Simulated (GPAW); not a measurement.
# Calculated records

```xyz
5
Lattice="2.553 0.000 0.000 0.000 2.553 0.000 0.000 0.000 21.463" Properties=species:S:1:pos:R:3 subject="Li/Cu(100) in an electric field" method="GPAW, PAW setups; slab in vacuum (and 2 further levels or steps)" program="GPAW 26.7.0" settings_of_one_run="mode pw, cutoff 400 eV, PBE, k mesh (12, 12), fermi-dirac smearing, smearing width 0.1 eV, nbands 300, dipole on, probe 4.8 Å" cost="10 runs, 86 min in all on 1 thread of Arm Neoverse V1, shared host (the runs of this entry)" notes="The in-plane lattice was kept as typed, which isn’t the functional’s own and leaves some strain; spin-orbit coupling and temperature are left out." work_function_upper_and_lower_face="3.574 and 4.558 eV" dipole_along_the_normal="0.0354 e Å" induced_dipole_per_field="0.402 e Å per V/Å" out_of_plane_polarisability_per_area_alpha_eps_0_a="11.2 Å"
Cu    1.276    1.276    7.000
Cu    0.000    0.000    8.805
Cu    1.276    1.276   10.653
Cu    0.000    0.000   12.505
Li    1.276    1.276   14.389
```

[Logs are printed without paths, hosts, clocks, repeated set-up lines and the standing remarks that a program may print on its own settings, such as how far it seeks lower states.]

[Hosts, paths, dates, database ids (printed as entryN), source tags and the programs' standing remarks are cut or masked in the printed files.]
